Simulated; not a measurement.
# Site preference of a vacancy of P in generalised stacking fault on (111) (glide set) of a GaP-AlP solid solution (72 atoms)

Aim: make a vacancy of P at several sites of generalised stacking fault on (111) (glide set) of a GaP-AlP solid solution (72 atoms), relax each, and compare their energies.

Method: Kohn-Sham DFT, PBE, PAW (set soft_2), plane waves.

### 1. Starting point

The cell holds 72 atoms: 18 Al, 36 P and 18 Ga. Its edges and angles: a = 6.683 Å, b = 11.576 Å, c = 19.233 Å, α = 90.0°, β = 83.3°, γ = 90.0°. It derives from GaP and AlP. Zinc-blende GaP lattice (a = 5.4569 Å, the value set for the mixture), cell with z along [111], 1 x 3 x 2 periods; the third cell vector is tilted by 0.333 of 1/2[11-2] and lengthened by 0.2 Å, so the cell holds one fault (glide set); displaced by a Gaussian of 0.01 Å; 18 of 36 Ga sites given to Al at random (lattice constant by Vegard's rule between GaP and AlP).

### 2. Single point at the start

The forces at the start show how far the geometry lies from a minimum of this functional.

File input.yaml:

```yaml
crystal:
  lattice:
    - [6.68331, 0.0, 0.0]
    - [0.0, 11.57583, 0.0]
    - [2.22775, 0.0, 19.10326]
  atoms:
    - { symbol: Al, position: [0.49317, 0.16469, 0.0197] }
    - { symbol: P, position: [0.45532, 0.16679, 0.14378] }
    - { symbol: Ga, position: [0.77007, 0.16707, 0.18567] }
    - { symbol: P, position: [0.73287, 0.16841, 0.30947] }
    - { symbol: Ga, position: [0.99423, 0.00086, 0.0202] }
    - { symbol: P, position: [0.94768, 0.99994, 0.14529] }
    - { symbol: Al, position: [0.27244, 0.00026, 0.18533] }
    - { symbol: P, position: [0.22949, 0.99992, 0.30897] }
    - { symbol: Ga, position: [0.54811, 0.00057, 0.35109] }
    - { symbol: P, position: [0.50834, 0.99819, 0.47508] }
    - { symbol: Al, position: [0.49252, 0.50025, 0.01993] }
    - { symbol: P, position: [0.45179, 0.50019, 0.14412] }
    - { symbol: Ga, position: [0.76968, 0.49929, 0.18554] }
    - { symbol: P, position: [0.73057, 0.49907, 0.30821] }
    - { symbol: Al, position: [0.99428, 0.33292, 0.0212] }
    - { symbol: P, position: [0.95057, 0.3325, 0.14419] }
    - { symbol: Ga, position: [0.27123, 0.33346, 0.18511] }
    - { symbol: P, position: [0.23075, 0.33304, 0.30974] }
    - { symbol: Al, position: [0.54985, 0.33354, 0.34983] }
    - { symbol: P, position: [0.51169, 0.33383, 0.47335] }
    - { symbol: Ga, position: [0.05087, 0.16518, 0.34972] }
    - { symbol: P, position: [0.00898, 0.16589, 0.47316] }
    - { symbol: Ga, position: [0.32604, 0.16698, 0.51505] }
    - { symbol: P, position: [0.28601, 0.16713, 0.63881] }
    - { symbol: Al, position: [0.60833, 0.16577, 0.67972] }
    - { symbol: P, position: [0.56343, 0.16812, 0.80432] }
    - { symbol: Ga, position: [0.82819, 0.99898, 0.51551] }
    - { symbol: P, position: [0.7859, 0.00038, 0.63795] }
    - { symbol: Al, position: [0.1071, 0.99979, 0.68001] }
    - { symbol: P, position: [0.06554, 0.99964, 0.80309] }
    - { symbol: Ga, position: [0.38611, 0.00029, 0.84556] }
    - { symbol: P, position: [0.34412, 0.99913, 0.9693] }
    - { symbol: Ga, position: [0.4929, 0.83227, 0.02075] }
    - { symbol: P, position: [0.45171, 0.83227, 0.14452] }
    - { symbol: Al, position: [0.77272, 0.834, 0.18553] }
    - { symbol: P, position: [0.72936, 0.83366, 0.3098] }
    - { symbol: Ga, position: [0.99302, 0.66708, 0.0211] }
    - { symbol: P, position: [0.95231, 0.66769, 0.14438] }
    - { symbol: Al, position: [0.26913, 0.66656, 0.18487] }
    - { symbol: P, position: [0.23103, 0.66552, 0.30996] }
    - { symbol: Al, position: [0.55401, 0.66677, 0.35088] }
    - { symbol: P, position: [0.50892, 0.66695, 0.47434] }
    - { symbol: Ga, position: [0.05175, 0.4993, 0.34953] }
    - { symbol: P, position: [0.00871, 0.49988, 0.47545] }
    - { symbol: Al, position: [0.32687, 0.49997, 0.51595] }
    - { symbol: P, position: [0.28697, 0.50024, 0.63909] }
    - { symbol: Al, position: [0.60592, 0.49908, 0.68094] }
    - { symbol: P, position: [0.56451, 0.50033, 0.80384] }
    - { symbol: Al, position: [0.82826, 0.33394, 0.51502] }
    - { symbol: P, position: [0.78763, 0.3328, 0.63998] }
    - { symbol: Al, position: [0.10708, 0.33503, 0.67968] }
    - { symbol: P, position: [0.06645, 0.33295, 0.80581] }
    - { symbol: Ga, position: [0.3838, 0.3315, 0.84581] }
    - { symbol: P, position: [0.34671, 0.33201, 0.96894] }
    - { symbol: Al, position: [0.8834, 0.16751, 0.84539] }
    - { symbol: P, position: [0.84301, 0.16751, 0.96848] }
    - { symbol: Al, position: [0.0467, 0.83139, 0.35079] }
    - { symbol: P, position: [0.00847, 0.83433, 0.47359] }
    - { symbol: Al, position: [0.326, 0.83207, 0.51549] }
    - { symbol: P, position: [0.28532, 0.83381, 0.63928] }
    - { symbol: Ga, position: [0.60452, 0.83262, 0.68084] }
    - { symbol: P, position: [0.56341, 0.83534, 0.80375] }
    - { symbol: Ga, position: [0.8253, 0.66741, 0.51579] }
    - { symbol: P, position: [0.78775, 0.66631, 0.6391] }
    - { symbol: Ga, position: [0.10857, 0.66597, 0.67865] }
    - { symbol: P, position: [0.06341, 0.66618, 0.8038] }
    - { symbol: Ga, position: [0.38578, 0.66634, 0.84504] }
    - { symbol: P, position: [0.34476, 0.66693, 0.96825] }
    - { symbol: Ga, position: [0.88598, 0.50025, 0.84606] }
    - { symbol: P, position: [0.84223, 0.49922, 0.97104] }
    - { symbol: Al, position: [0.88812, 0.83486, 0.84413] }
    - { symbol: P, position: [0.84311, 0.83301, 0.96964] }
kpoints:
  mp_grid: { grid: [2, 1, 1] }
hamiltonian:
  xc: pbe
scf:
  occupations: { method: fermi_dirac, width: 0.025 }
output:
  forces: true
```

Command:

```sh
dft run input.yaml --threads 4 --pin off --max-ram 15872MiB --backend cpu --events-out ev --progress --plain --runs-dir out
```

Numbers of over 12 decimals in the logs are rounded to 6 here.

What it wrote:

```text
Engine: dft, x86_64-unknown-linux-gnu
Pseudopotentials: kind: paw
Pseudopotential: Al, paw, valence charge 3, recommended cutoff 420 eV (normal), Al.paw
Pseudopotential: P, paw, valence charge 5, recommended cutoff 420 eV (normal), P.paw
Pseudopotential: Ga, paw, valence charge 13, recommended cutoff 420 eV (normal), Ga.paw
Functional definition: PBE
  parameter kappa = 0.804
  parameter beta = 0.066725
  exchange = pbe_x(kappa = kappa, mu = beta*pi^2/3)
  correlation = pbe_c(beta = beta)
Crystal: 72 atoms, lattice volume = 1477.921 Å³
Basis set: ecut = 420 eV, 28905 PW (Γ), exchange–correlation on 90×160×270 points (8 copies of the dense FFT grid, shifted against one another)
Bands: 306, of which v1, the nominal top of the filled ones, is band 234 counted from 1 (233 counted from 0)
Symmetry: 1 space group operations
Space group: P1 (ITA 1), of the structure as read, at distance tolerance 1.1e-4 Å
k-points: 2
Non-local potential: Al, projectors of the file, l = 0: 2, l = 1: 2, l = 2: 1
Non-local potential: P, projectors of the file, l = 0: 2, l = 1: 2, l = 2: 2
Non-local potential: Ga, projectors of the file, l = 0: 2, l = 1: 2, l = 2: 3, l = 3: 1
PAW form: soft (Blöchl's): semilocal exchange-correlation on the pseudo side does not see the compensation charge
PAW one-centre angular grid: Al, 110 points (default); XC on 64 Gauss nodes
PAW one-centre angular grid: P, 110 points (default); XC on 64 Gauss nodes
PAW one-centre angular grid: Ga, 590 points (default); XC on 64 Gauss nodes
Initial density: superposition of atomic densities (neutral atoms: chi_scale 0, normalization atom), corrected by the library's trained network
Initial wavefunctions: pseudopotential atomic-orbital guess
Functional: x = pbe(κ = 0.804, μ = 0.219515), c = pbe(β = 0.066725)
SCF iter   1: F=—  HF=-105008.101892 eV  |F-HF|=—  |Δ(HF+E_count)|=         —  Δρ=1.96e-3  dr2=8.68e-2  ethr=1.77e-3  ⟨swp⟩=8.0  Hψ=2862  notcnv=0  defer=49
preconditioner: auto → Resta (q_TF=auto, 2.252 Å⁻¹)  ε∞=4.0  [insulator: Δε(μ)=1.477 eV  Ē_g=12.107 eV  σ=0.025 eV  W_gap=1.00  n_scr=292 (ndim 8)  ℏωp=20.9 eV  f_vac=0.001  D(μ)=0.00/eV (n_scr^D=0)  ε∞_Penn≈4.0]
SCF iter   2: F=—  HF=-105008.058224 eV  |F-HF|=—  |Δ(HF+E_count)|=   4.37e-2  Δρ=1.18e-3  dr2=1.82e-2  ethr=1.85e-5  ⟨swp⟩=2.5  Hψ=1186  notcnv=0  defer=132
SCF iter   3: F=—  HF=-105008.058669 eV  |F-HF|=—  |Δ(HF+E_count)|=   4.46e-4  Δρ=5.07e-4  dr2=3.91e-3  ethr=3.88e-6  ⟨swp⟩=2.0  Hψ=946  notcnv=0  defer=62
automatic band count: iteration 3 solves 271 bands in place of 306: the levels show a gap, and the empty bands left out lie too high to hold charge; the band table lists the bands solved (type scf.n_extra_bands for more)
SCF iter   4: F=—  HF=-105008.058349 eV  |F-HF|=—  |Δ(HF+E_count)|=   3.20e-4  Δρ=1.41e-4  dr2=4.14e-4  ethr=8.36e-7  ⟨swp⟩=2.0  Hψ=942  notcnv=0  defer=62
SCF iter   5: F=—  HF=-105008.058445 eV  |F-HF|=—  |Δ(HF+E_count)|=   9.57e-5  Δρ=6.21e-5  dr2=6.33e-5  ethr=8.84e-8  ⟨swp⟩=2.0  Hψ=948  notcnv=0  defer=62
SCF iter   6: F=—  HF=-105008.058301 eV  |F-HF|=—  |Δ(HF+E_count)|=   1.44e-4  Δρ=1.87e-5  dr2=1.24e-5  ethr=1.35e-8  ⟨swp⟩=2.5  Hψ=949  notcnv=0  defer=62
SCF iter   7: F=—  HF=-105008.058303 eV  |F-HF|=—  |Δ(HF+E_count)|=   1.69e-6  Δρ=6.26e-6  dr2=9.31e-7  ethr=2.64e-9  ⟨swp⟩=2.0  Hψ=939  notcnv=0  defer=62
SCF iter   8: F=—  HF=-105008.058303 eV  |F-HF|=—  |Δ(HF+E_count)|=   4.35e-7  Δρ=2.59e-6  dr2=2.15e-7  ethr=1.99e-10  ⟨swp⟩=3.0  Hψ=1047  notcnv=0  defer=62
SCF iter   9: F=-105008.058303 eV  HF=-105008.058303 eV  |F-HF|=3.41e-8  |Δ(HF+E_count)|=   3.64e-8  Δρ=1.06e-6  dr2=3.41e-8  ethr=2.14e-11  ⟨swp⟩=5.0  Hψ=1808  notcnv=0
SCF 1 converged in 9 iterations: F = -105008.058303 eV  dr2 = 3.41e-8
  greatest PAW one-centre occupation: 0.994 electrons in one spin orbital (limit 2), on the Ga atom at site 36 (counted from 0), in its partial waves of l = 2
SCF converged after 9 iterations
Free energy (F): -105008.058303 eV
Harris-Foulkes:  -105008.058303 eV  (|F-HF|=3.41e-8)
Internal energy: -105008.058303 eV  (E = F + TS)
E sigma→0 (E₀):  -105008.058303 eV
Fermi energy:    6.975373 eV
--- Per-component energies (eV) ---
  E_band       = -1148.511992
  E_kinetic    = 5039.525499
  E_local      = -48242.738254  (includes V_loc(G=0)·N_el)
  E_nonlocal   = 9065.057258
  E_hartree    = 22253.016725
  E_xc         = -4177.032345
  E_vxc        = -3757.544009  (∫ρ·V_xc dr)
  E_paw        = -64722.047467  (= ΣΔE_a)
  E_vpaw       = -7758.856000  (= ΣTr[D̂ρ^β])
  E_aug_tail   = -0.001930  (compensation charges beyond the density's cutoff)
  E_ewald      = -24223.837789
  E_smearing   = -0.000000  (= −TS)
  E_closure    = -0.000000  (closes the sum)
  Σ components = -105008.058303   (vs F -105008.058303, Δ=0.00e0)
--- Forces (eV/Å), atoms counted from 1 ---
  atom   1  Al     0.10698887     0.11680901    -1.11525500
  atom   2  P     -0.33526290    -0.02255332    -0.10988976
  atom   3  Ga     0.09048492    -0.05640088     0.16577511
  atom   4  P     -0.25215529    -0.26240684    -0.07240165
  atom   5  Ga    -0.09322497    -0.05784844    -0.97326205
  atom   6  P      0.36896716     0.14946022    -0.29838630
  atom   7  Al    -0.09713253     0.00212031    -0.07458235
  atom   8  P      0.02002119    -0.25768305    -0.06956231
  atom   9  Ga     0.06268776     0.13362720     0.06104479
  atom  10  P     -0.08497294     0.20512890    -0.11043304
  atom  11  Al     0.00504025    -0.04746518    -1.13241529
  atom  12  P     -0.13185317     0.01862192    -0.16072318
  atom  13  Ga     0.10688645     0.11482749    -0.12068212
  atom  14  P      0.03211238     0.14921224     0.20223626
[...]
atom  71  Al    -0.25990717    -0.20114384     0.32019744
  atom  72  P      0.01918516     0.07722877     0.87661279
  max |Σ_I F_I| component: 3.98e-5 eV/Å
```

Wall time 16 s (4 threads of Intel Xeon Platinum 8488C (Sapphire Rapids), shared host); peak memory 4.7 GiB.

The r.m.s. force at the start is 0.31 eV/Å.

### 3. Relaxation

With the cell held, the atoms are moved downhill towards a nearby minimum.

File input.yaml:

```yaml
crystal:
  lattice:
    - [6.68331, 0.0, 0.0]
    - [0.0, 11.57583, 0.0]
    - [2.22775, 0.0, 19.10326]
  atoms:
    [... the 72 atom lines of step 2 ...]
kpoints:
  mp_grid: { grid: [2, 1, 1] }
hamiltonian:
  xc: pbe
scf:
  occupations: { method: fermi_dirac, width: 0.025 }
output:
  forces: true
relax:
  f_tol: 0.05
  max_steps: 120
```

What it wrote:

```text
[...]
Crystal: 72 atoms, lattice volume = 1477.921 Å³
Basis set: ecut = 420 eV, 28905 PW (Γ), exchange–correlation on 90×160×270 points (8 copies of the dense FFT grid, shifted against one another)
Bands: 306, of which v1, the nominal top of the filled ones, is band 234 counted from 1 (233 counted from 0)
Symmetry: 1 space group operations
[...]
k-points: 2
[...]
SCF iter   1: F=—  HF=-105008.101892 eV  |F-HF|=—  |Δ(HF+E_count)|=         —  Δρ=1.96e-3  dr2=8.68e-2  ethr=1.77e-3  ⟨swp⟩=8.0  Hψ=2862  notcnv=0  defer=49
[...]
SCF iter   5: F=—  HF=-105008.058265 eV  |F-HF|=—  |Δ(HF+E_count)|=   1.12e-4  Δρ=6.20e-5  dr2=6.33e-5  ethr=8.84e-8  ⟨swp⟩=2.0  Hψ=948  notcnv=0  defer=132
SCF iter   6: F=-105008.058295 eV  HF=-105008.058301 eV  |F-HF|=6.36e-6  |Δ(HF+E_count)|=   3.56e-5  Δρ=1.84e-5  dr2=1.11e-5  ethr=1.34e-8  ⟨swp⟩=4.0  Hψ=1718  notcnv=0
SCF 1 converged in 6 iterations: F = -105008.058295 eV  dr2 = 1.11e-5
[...]
relax step   1: F+E_penalty+E_count = -105008.05829457 eV  Δ(F+E_penalty+E_count) = +0.000e0 eV  max|allowed force component| = 1.396e0 eV/Å  Δτ_max = 0.0000 Å  (6 SCF iters, dr2 threshold 6.25e-5 eV, accepted)
[...]
relax step   2: F+E_penalty+E_count = -105008.79918354 eV  Δ(F+E_penalty+E_count) = -7.409e-1 eV  max|allowed force component| = 1.809e-1 eV/Å  Δτ_max = 0.1180 Å  (6 SCF iters, dr2 threshold 1.00e-4 eV, accepted)
[...]
relax step   3: F+E_penalty+E_count = -105008.83591521 eV  Δ(F+E_penalty+E_count) = -3.673e-2 eV  max|allowed force component| = 6.527e-2 eV/Å  Δτ_max = 0.0428 Å  (8 SCF iters, accepted)
[...]
relax step   4: F+E_penalty+E_count = -105008.83881110 eV  Δ(F+E_penalty+E_count) = -2.896e-3 eV  max|allowed force component| = 1.287e-2 eV/Å  Δτ_max = 0.0140 Å  (6 SCF iters, accepted)
SCF converged after 6 iterations
Free energy (F): -105008.838811 eV
[...]
Internal energy: -105008.838811 eV  (E = F + TS)
E sigma→0 (E₀):  -105008.838811 eV
Fermi energy:    6.878653 eV
[...]
Σ components = -105008.838811   (vs F -105008.838811, Δ=0.00e0)
--- Forces (eV/Å), atoms counted from 1 ---
  atom   1  Al    -0.00006469    -0.00252447    -0.00223114
  atom   2  P      0.00170908     0.00083697    -0.00083678
  atom   3  Ga    -0.00007703     0.00093606     0.00699928
  atom   4  P     -0.00169029    -0.00070281    -0.00504206
[...]
atom  72  P     -0.00960109    -0.00323170     0.00194344
  max |Σ_I F_I| component: 5.24e-5 eV/Å
--- Relaxed structure (4 steps of the walk, 4 accepted, 0 SCFs on fresh bases) ---
  F+E_penalty+E_count = -105008.83881110 eV   max|allowed force component| = 1.287e-2 eV/Å
  atoms:
    - { symbol: Al, position: [0.496289, 0.166741, 0.015638] }
    - { symbol: P, position: [0.451439, 0.166933, 0.140425] }
    - { symbol: Ga, position: [0.770253, 0.166847, 0.183040] }
    - { symbol: P, position: [0.729776, 0.166526, 0.307419] }
[...]
- { symbol: P, position: [0.843929, 0.833178, 0.973642] }
```

It took 54 s on 4 threads; peak memory 4.7 GiB.

The relaxation converged after 4 steps, 0.781 eV below its start, with a largest force component of 0.013 eV/Å.

(Part 1 of 3 ends here.)

[Logs are printed without paths, hosts, clocks, repeated set-up lines and the standing remarks that a program may print on its own settings, such as how far it seeks lower states.]

[Hosts, paths, dates, database ids (printed as entryN), source tags and the programs' standing remarks are cut or masked in the printed files.]
